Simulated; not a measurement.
**Sensitivity of the G0W0 gap of Li3SI (antiperovskite) (Pm-3m)**

Aim: change settings of a G0W0 run on Li3SI (antiperovskite) (Pm-3m) and see what moves.

Method: G0W0 on PBE, plane waves, PAW.

The structure was built from a prototype and need not be the compound's stable phase.

## 1. The structure

It takes space group Pm-3m (No. 221, cubic). The conventional cell has a = 4.737 Å, b = 4.737 Å, c = 4.737 Å, α = 90.00°, β = 90.00°, γ = 90.00°. Nearest to I lie 12 Li at 3.35 Å. S has 6 Li at 2.37 Å nearest. Nearest to Li lie 2 S at 2.37 Å and 4 I at 3.35 Å and 8 Li at 3.35 Å. It derives from I1Li3S1. Farther neighbours and most contacts between anions are not listed.

Coordinates:

```cif
data_structure
_symmetry_space_group_name_H-M 'P 1'
_symmetry_Int_Tables_number 1
_cell_length_a 4.7368
_cell_length_b 4.7368
_cell_length_c 4.7368
_cell_angle_alpha 90.000
_cell_angle_beta 90.000
_cell_angle_gamma 90.000
_cell_volume 106.28
loop_
_atom_site_label
_atom_site_type_symbol
_atom_site_fract_x
_atom_site_fract_y
_atom_site_fract_z
_atom_site_occupancy
I1 I 0.00000 0.00000 0.00000 1
S2 S 0.50000 0.50000 0.50000 1
Li3 Li 0.50000 0.50000 0.00000 1
Li4 Li 0.50000 0.00000 0.50000 1
Li5 Li 0.00000 0.50000 0.50000 1
```

The structure was relaxed with PBE. The structure type comes from a generator and need not be one that this composition takes. The runs that relaxed it are not among those shown. Spin-orbit coupling is left out unless a step names it. The default PAW set here is soft_2. Its files were made with PBE.

## 2. The base run: 2×2×2 mesh, 147 empty bands, screening to 72 eV

G0W0 replaces the xc potential by the self-energy, built once from these orbitals. Only a window of levels is corrected, while the sums run over the empty bands that the input names.

input.yaml

```yaml
crystal:
  lattice:
    - [4.7368166536, 0.0, 0.0]
    - [0.0, 4.7368166536, 0.0]
    - [0.0, 0.0, 4.7368166536]
  atoms:
    - { symbol: I, position: [0.0, 0.0, 0.0] }
    - { symbol: S, position: [0.5, 0.5, 0.5] }
    - { symbol: Li, position: [0.5, 0.5, 0.0] }
    - { symbol: Li, position: [0.5, 0.0, 0.5] }
    - { symbol: Li, position: [0.0, 0.5, 0.5] }
kpoints:
  mp_grid: { grid: [2, 2, 2] }
hamiltonian:
  xc: pbe
scf:
  occupations: { method: fixed }
gw:
  n_empty_bands: 147
  ecut_chi: 72
  qp_bands: [v2, c2]
  qp_kpoints: band_edges
  screening: { model: contour_deformation }
```

Command:

```console
$ dft run input.yaml --threads 4 --pin off --max-ram 17510MiB --backend cpu --events-out ev --progress --plain --runs-dir out
```

Numbers of over 12 decimals in the logs are rounded to 6 here.

Output:

```text
Engine: dft, aarch64-unknown-linux-gnu
Pseudopotentials: kind: paw
Pseudopotential: I, paw, valence charge 17, recommended cutoff 420 eV (normal), I.paw
Pseudopotential: S, paw, valence charge 6, recommended cutoff 420 eV (normal), S.paw
Pseudopotential: Li, paw, valence charge 3, recommended cutoff 420 eV (normal), Li.paw
Functional definition: PBE
  parameter kappa = 0.804
  parameter beta = 0.066725
  exchange = pbe_x(kappa = kappa, mu = beta*pi^2/3)
  correlation = pbe_c(beta = beta)
Crystal: 5 atoms, lattice volume = 106.282 Å³
Basis set: ecut = 420 eV, 2103 PW (Γ)
Bands: 21, of which v1, the nominal top of the filled ones, is band 16 counted from 1 (15 counted from 0)
Symmetry: 48 space group operations
Space group: Pm-3m (ITA 221), of the structure as read, at distance tolerance 4.7e-5 Å
k-points: 4 of 8
Non-local potential: I, projectors of the file, l = 0: 2, l = 1: 2, l = 2: 2, l = 3: 2
Non-local potential: S, projectors of the file, l = 0: 2, l = 1: 2, l = 2: 2
Non-local potential: Li, projectors of the file, l = 0: 3, l = 1: 2, l = 2: 1
PAW form: soft (Blöchl's): semilocal exchange-correlation on the pseudo side does not see the compensation charge
PAW one-centre angular grid: I, 590 points (default); XC on 64 Gauss nodes
PAW one-centre angular grid: S, 110 points (default); XC on 64 Gauss nodes
PAW one-centre angular grid: Li, 110 points (default); XC on 64 Gauss nodes
Initial density: superposition of atomic densities (neutral atoms: chi_scale 0, normalization atom), corrected by the library's trained network
Initial wavefunctions: pseudopotential atomic-orbital guess
Functional: x = pbe(κ = 0.804, μ = 0.219515), c = pbe(β = 0.066725)
SCF iter   1: F=—  HF=-9035.067670 eV  |F-HF|=—  |Δ(HF+E_count)|=         —  Δρ=1.77e-3  dr2=9.48e-3  ethr=1.77e-3  ⟨swp⟩=5.2  Hψ=368  notcnv=0  defer=10
preconditioner: auto → Resta (q_TF=auto, 2.234 Å⁻¹)  ε∞=3.1  [insulator: Δε(μ)=3.516 eV  Ē_g=9.842 eV  n_scr=18 (ndim 8)  ℏωp=14.4 eV  f_vac=0.000  ε∞_Penn≈3.1]
SCF iter   2: F=—  HF=-9035.064811 eV  |F-HF|=—  |Δ(HF+E_count)|=   2.86e-3  Δρ=8.20e-4  dr2=1.69e-3  ethr=2.96e-5  ⟨swp⟩=2.8  Hψ=166  notcnv=0  defer=12
SCF iter   3: F=—  HF=-9035.064663 eV  |F-HF|=—  |Δ(HF+E_count)|=   1.48e-4  Δρ=3.18e-4  dr2=1.84e-4  ethr=5.29e-6  ⟨swp⟩=3.0  Hψ=126  notcnv=0  defer=10
SCF iter   4: F=—  HF=-9035.064717 eV  |F-HF|=—  |Δ(HF+E_count)|=   5.44e-5  Δρ=1.13e-4  dr2=1.12e-5  ethr=5.76e-7  ⟨swp⟩=2.0  Hψ=116  notcnv=0  defer=11
SCF iter   5: F=—  HF=-9035.064735 eV  |F-HF|=—  |Δ(HF+E_count)|=   1.81e-5  Δρ=1.73e-5  dr2=3.50e-7  ethr=3.49e-8  ⟨swp⟩=2.0  Hψ=112  notcnv=0  defer=8
SCF iter   6: F=-9035.064735 eV  HF=-9035.064735 eV  |F-HF|=7.63e-9  |Δ(HF+E_count)|=   1.57e-7  Δρ=4.24e-6  dr2=2.14e-8  ethr=3.13e-10  ⟨swp⟩=10.2  Hψ=384  notcnv=0
SCF 1 converged in 6 iterations: F = -9035.064735 eV  dr2 = 2.14e-8
[...]
NSCF: frozen V_eff on 4 k-points
G₀W₀ screening: q 1/4
[... further progress lines ...]
SCF converged after 6 iterations
Free energy (F): -9035.064735 eV
Harris-Foulkes:  -9035.064735 eV  (|F-HF|=7.63e-9)
Internal energy: -9035.064735 eV  (E = F + TS)
E sigma→0 (E₀):  -9035.064735 eV
Fermi energy:    3.044663 eV
--- Per-component energies (eV) ---
  E_band       = -665.703598
  E_kinetic    = 362.935341
  E_local      = -2645.302342  (includes V_loc(G=0)·N_el)
  E_nonlocal   = -161.460986
  E_hartree    = 1249.451994
  E_xc         = -258.895996
  E_vxc        = -259.522522  (∫ρ·V_xc dr)
  E_paw        = -5480.597351  (= ΣΔE_a)
  E_vpaw       = -461.261292  (= ΣTr[D̂ρ^β])
  E_aug_tail   = 0.000141  (compensation charges beyond the density's cutoff)
  E_ewald      = -2101.195537
  E_smearing   = -0.000000  (= −TS)
  E_closure    = 0.000000  (closes the sum)
  Σ components = -9035.064735   (vs F -9035.064735, Δ=0.00e0)
--- Band table (eV) ---
  k-point 0: bands = [... 12 lower, 0.9552, 2.8420, 2.8420, 2.8420, 6.7815, 7.8027, 7.8027, 11.3818, ... 1 higher]
  k-point 1: bands = [... 12 lower, 1.7322, 1.7322, 1.9937, 1.9937, 8.0281, 8.7725, 10.1238, 10.1238, ... 1 higher]
  k-point 2: bands = [... 12 lower, 1.8925, 2.2073, 3.0447, 3.0447, 6.5647, 8.0001, 8.3801, 8.3801, ... 1 higher]
  k-point 3: bands = [... 12 lower, 0.9641, 1.7986, 1.7986, 1.7986, 9.7576, 9.7576, 9.7576, 10.1933, ... 1 higher]
--- G₀W₀: contour deformation, 6 samples at zero and on the imaginary axis and 1 off it, 8 q-points, 147 empty bands' worth ---
  eigenvalues of the whole cell's RPA ε∞ on this k-mesh (on a slab, of 1 + 4πα/V) = 4.9326, 4.9326, 4.9326; static W/v taken at q = 0 is 0.202733
  bands read: the sum over 163 bands ends inside a degenerate multiplet in 3 slots, whose members it reads at an even weight; the widest, k=0: bands 163 to 165 (counted from 1) at 1/3 each
  gw.qp_kpoints: band_edges: 4 of 4 stored k-points solved, in 1 pass; an edge of the gap read off the rows below is read off those points alone
    ik  band        ε_KS         Σx   Σc(E_QP)       V_xc       Z   E_QP_lin       E_QP  E_QP is
     0    15      2.8420   -17.8451     2.3788   -14.6156  0.7643     1.9787     1.9914  root
     0    16      2.8420   -17.8451     2.3788   -14.6156  0.7643     1.9787     1.9914  root
     0    17      6.7815    -5.4901    -3.7279    -9.6160  0.7959     7.1819     7.1795  root
     0    18      7.8027    -3.7276    -3.6575    -7.6670  0.7946     8.0858     8.0846  root
     1    15      1.9937   -16.9148     2.3947   -13.5447  0.7655     1.0000     1.0183  root
     1    16      1.9937   -16.9148     2.3947   -13.5447  0.7655     1.0000     1.0183  root
     1    17      8.0281    -2.9827    -3.7924    -7.0406  0.7921     8.2948     8.2936  root
     1    18      8.7725    -6.0833    -3.8422   -10.4372  0.7785     9.2893     9.2842  root
[...]
3    15      1.7986   -16.8273     2.7914   -13.0271  0.7476     0.7684     0.7898  root
     3    16      1.7986   -16.8273     2.7914   -13.0271  0.7476     0.7684     0.7898  root
     3    17      9.7576    -5.9122    -3.9960   -10.5492  0.7737    10.4034    10.3986  root
     3    18      9.7576    -5.9122    -3.9960   -10.5492  0.7737    10.4034    10.3986  root
```

It took 2.6 s on 4 threads of Arm Neoverse V2, shared host; peak memory 0.54 GiB.

Reading the cycles: dr2 is the Hartree energy of the density residual (eV), the measure of convergence; HF is the Harris–Foulkes estimate of the energy, which meets the free energy F at convergence.

Numbers from this step:

* bands summed: 163
* RPA ε∞ on this mesh (eigenvalues): 4.933, 4.933, 4.933
* plane waves in the screening matrix: 147
* q-points in the mesh: 8
* G0W0 gap on the mesh: 4.708 eV
* k of the valence top: 0, -0.5, -0.5
* k of the conduction bottom: 0, -0.5, -0.5
* starting gap on the mesh: 3.520 eV
* Z at the valence top: 0.7628
* Z at the conduction bottom: 0.7996
* least direct G0W0 gap on the computed points: 4.708 eV

The gap on the mesh goes from 3.52 eV to 4.71 eV, a correction of +1.19 eV. Between the two edge states, bare exchange in place of the xc potential would open the gap by 7.15 eV, and correlation takes back 5.96 eV.

## 3. Variant: larger pair-density box

Changes to input.yaml since step 2:

```diff
@@ -18,4 +18,4 @@
 gw:
-  n_empty_bands: 147
-  ecut_chi: 72
+  n_empty_bands: 241
+  ecut_chi: 100
   qp_bands: [v2, c2]
@@ -23 +23,2 @@
   screening: { model: contour_deformation }
+  ecutfock_ratio: 2
```

Output:

```text
[...]
Crystal: 5 atoms, lattice volume = 106.282 Å³
Basis set: ecut = 420 eV, 2103 PW (Γ)
Bands: 21, of which v1, the nominal top of the filled ones, is band 16 counted from 1 (15 counted from 0)
[... 1 set-up line left out ...]
[...]
k-points: 4 of 8
[...]
SCF iter   1: F=—  HF=-9035.067670 eV  |F-HF|=—  |Δ(HF+E_count)|=         —  Δρ=1.77e-3  dr2=9.48e-3  ethr=1.77e-3  ⟨swp⟩=5.2  Hψ=368  notcnv=0  defer=10
[...]
SCF iter   6: F=-9035.064735 eV  HF=-9035.064735 eV  |F-HF|=7.63e-9  |Δ(HF+E_count)|=   1.57e-7  Δρ=4.24e-6  dr2=2.14e-8  ethr=3.13e-10  ⟨swp⟩=10.2  Hψ=384  notcnv=0
SCF 1 converged in 6 iterations: F = -9035.064735 eV  dr2 = 2.14e-8
[...]
NSCF: frozen V_eff on 4 k-points
G₀W₀ screening: q 1/4
[... further progress lines ...]
SCF converged after 6 iterations
Free energy (F): -9035.064735 eV
[...]
Internal energy: -9035.064735 eV  (E = F + TS)
E sigma→0 (E₀):  -9035.064735 eV
Fermi energy:    3.044663 eV
[...]
--- Band table (eV) ---
  k-point 0: bands = [... 12 lower, 0.9552, 2.8420, 2.8420, 2.8420, 6.7815, 7.8027, 7.8027, 11.3818, ... 1 higher]
  k-point 1: bands = [... 12 lower, 1.7322, 1.7322, 1.9937, 1.9937, 8.0281, 8.7725, 10.1238, 10.1238, ... 1 higher]
  k-point 2: bands = [... 12 lower, 1.8925, 2.2073, 3.0447, 3.0447, 6.5647, 8.0001, 8.3801, 8.3801, ... 1 higher]
  k-point 3: bands = [... 12 lower, 0.9641, 1.7986, 1.7986, 1.7986, 9.7576, 9.7576, 9.7576, 10.1933, ... 1 higher]
[...]
0    15      2.8420   -17.8451     2.2110   -14.6156  0.7623     1.8049     1.8236  root
     0    16      2.8420   -17.8451     2.2110   -14.6156  0.7623     1.8049     1.8236  root
     0    17      6.7815    -5.4901    -3.8049    -9.6160  0.7952     7.1042     7.1026  root
     0    18      7.8027    -3.7276    -3.7059    -7.6670  0.7943     8.0371     8.0362  root
     1    15      1.9937   -16.9148     2.2411   -13.5447  0.7641     0.8395     0.8646  root
     1    16      1.9937   -16.9148     2.2411   -13.5447  0.7641     0.8395     0.8646  root
     1    17      8.0281    -2.9827    -3.8387    -7.0406  0.7918     8.2481     8.2473  root
     1    18      8.7725    -6.0833    -3.9444   -10.4372  0.7773     9.1852     9.1820  root
[...]
3    15      1.7986   -16.8273     2.6721   -13.0271  0.7457     0.6431     0.6704  root
     3    16      1.7986   -16.8273     2.6721   -13.0271  0.7457     0.6431     0.6704  root
     3    17      9.7576    -5.9122    -4.1171   -10.5492  0.7723    10.2798    10.2775  root
     3    18      9.7576    -5.9122    -4.1171   -10.5492  0.7723    10.2798    10.2775  root
```

Run time: 6.2 s. Hardware: 4 threads; peak memory 0.76 GiB; 23 s of CPU time.

The G0W0 gap on the mesh is 4.813 eV.

Against the base:

```tsv
setting	base	variant
empty bands	147	241
screening cutoff (eV)	72	100
ecutfock ratio	-	2
```

```tsv
quantity	variant	base
starting gap on the mesh	3.520	3.520
G0W0 gap on the mesh	4.813	4.708
least direct G0W0 gap on the computed points	4.813	4.708
Z at the valence top	0.761	0.763
Z at the conduction bottom	0.799	0.800
```

## 4. Variant: wavefunction cutoff

Changes to input.yaml since step 3:

```diff
@@ -23,2 +23,3 @@
   screening: { model: contour_deformation }
-  ecutfock_ratio: 2
+basis:
+  ecutwfc: 700
```

Output:

```text
[...]
Crystal: 5 atoms, lattice volume = 106.282 Å³
Basis set: ecut = 700 eV, 4457 PW (Γ)
Bands: 21, of which v1, the nominal top of the filled ones, is band 16 counted from 1 (15 counted from 0)
[... 1 set-up line left out ...]
[...]
k-points: 4 of 8
[...]
SCF iter   1: F=—  HF=-9035.068959 eV  |F-HF|=—  |Δ(HF+E_count)|=         —  Δρ=1.76e-3  dr2=9.31e-3  ethr=1.77e-3  ⟨swp⟩=5.5  Hψ=372  notcnv=0  defer=9
[...]
SCF iter   6: F=-9035.066015 eV  HF=-9035.066015 eV  |F-HF|=1.14e-8  |Δ(HF+E_count)|=   1.05e-7  Δρ=3.42e-6  dr2=1.37e-8  ethr=3.13e-10  ⟨swp⟩=10.2  Hψ=377  notcnv=0
SCF 1 converged in 6 iterations: F = -9035.066015 eV  dr2 = 1.37e-8
[...]
G₀W₀ screening: q 1/4
[... further progress lines ...]
SCF converged after 6 iterations
Free energy (F): -9035.066015 eV
[...]
Internal energy: -9035.066015 eV  (E = F + TS)
E sigma→0 (E₀):  -9035.066015 eV
Fermi energy:    3.044523 eV
[...]
--- Band table (eV) ---
  k-point 0: bands = [... 12 lower, 0.9550, 2.8419, 2.8419, 2.8419, 6.7812, 7.8025, 7.8025, 11.3816, ... 1 higher]
  k-point 1: bands = [... 12 lower, 1.7319, 1.7319, 1.9936, 1.9936, 8.0280, 8.7723, 10.1235, 10.1235, ... 1 higher]
  k-point 2: bands = [... 12 lower, 1.8922, 2.2073, 3.0445, 3.0445, 6.5645, 7.9997, 8.3799, 8.3799, ... 1 higher]
  k-point 3: bands = [... 12 lower, 0.9641, 1.7983, 1.7983, 1.7983, 9.7574, 9.7574, 9.7574, 10.1930, ... 1 higher]
[...]
0    15      2.8419   -17.8450     2.2105   -14.6157  0.7623     1.8044     1.8231  root
     0    16      2.8419   -17.8450     2.2105   -14.6157  0.7623     1.8044     1.8231  root
     0    17      6.7812    -5.4901    -3.8050    -9.6160  0.7952     7.1037     7.1022  root
     0    18      7.8025    -3.7273    -3.7061    -7.6667  0.7943     8.0367     8.0358  root
     1    15      1.9936   -16.9148     2.2402   -13.5446  0.7641     0.8386     0.8637  root
     1    16      1.9936   -16.9148     2.2402   -13.5446  0.7641     0.8386     0.8637  root
     1    17      8.0280    -2.9825    -3.8390    -7.0404  0.7918     8.2477     8.2469  root
     1    18      8.7723    -6.0835    -3.9446   -10.4373  0.7773     9.1848     9.1816  root
[...]
3    15      1.7983   -16.8269     2.6721   -13.0269  0.7457     0.6430     0.6704  root
     3    16      1.7983   -16.8269     2.6721   -13.0269  0.7457     0.6430     0.6704  root
     3    17      9.7574    -5.9124    -4.1178   -10.5496  0.7723    10.2792    10.2768  root
     3    18      9.7574    -5.9124    -4.1178   -10.5496  0.7723    10.2792    10.2768  root
```

The job ended after 8.8 s (4 threads; peak memory 1.2 GiB).

The G0W0 gap on the mesh is 4.813 eV.

Against the base:

```tsv
setting	base	variant
empty bands	147	241
screening cutoff (eV)	72	100
typed cutoff	-	700
```

```tsv
quantity	variant	base
starting gap on the mesh	3.520	3.520
G0W0 gap on the mesh	4.813	4.708
least direct G0W0 gap on the computed points	4.813	4.708
Z at the valence top	0.761	0.763
Z at the conduction bottom	0.799	0.800
```

## 5. Outcome

| Quantity | Value |
| --- | --- |
| base | 4.71 eV, 2.6 s |
| larger pair-density box | 4.81 eV, 6.2 s |
| wavefunction cutoff | 4.81 eV, 8.8 s |

In words: Larger pair-density box: the gap moves by +0.10 eV and the time by a factor of 2.3. The variant differs from the base in empty bands, screening cutoff and ecutfock ratio together, so the change can't be laid to one of them. Wavefunction cutoff: the gap moves by +0.10 eV and the time by a factor of 3.3 (the plane-wave cutoff goes from 420 to 700 eV). The variant differs from the base in empty bands, screening cutoff and typed cutoff together, so the change can't be laid to one of them. All runs here use a coarse mesh and modest cutoffs; they test settings and are not final values. The 2×2×2 mesh is coarse for this cell (its supercell is 9 Å along the shortest edge). The RPA ε∞ on it, from the PBE start, is 4.93; such meshes misread the long-range screening, most where the gap is narrow. The many-body steps are scalar-relativistic: spin-orbit coupling is not in them.

[Paths, hosts, dates, memory and timing lines, banners, echoed tables and standing remarks are left out of the program output.]

[Logs are printed without paths, hosts, clocks, repeated set-up lines and the standing remarks that a program may print on its own settings, such as how far it seeks lower states.]

[Runs of the session that timed out or met a known fault of the program may be left out.]

[Cells called generated may have been cut or substituted from an entry of the Crystallography Open Database or the Materials Project.]

[Hosts, paths, dates, database ids (printed as entryN), source tags and the programs' standing remarks are cut or masked in the printed files.]
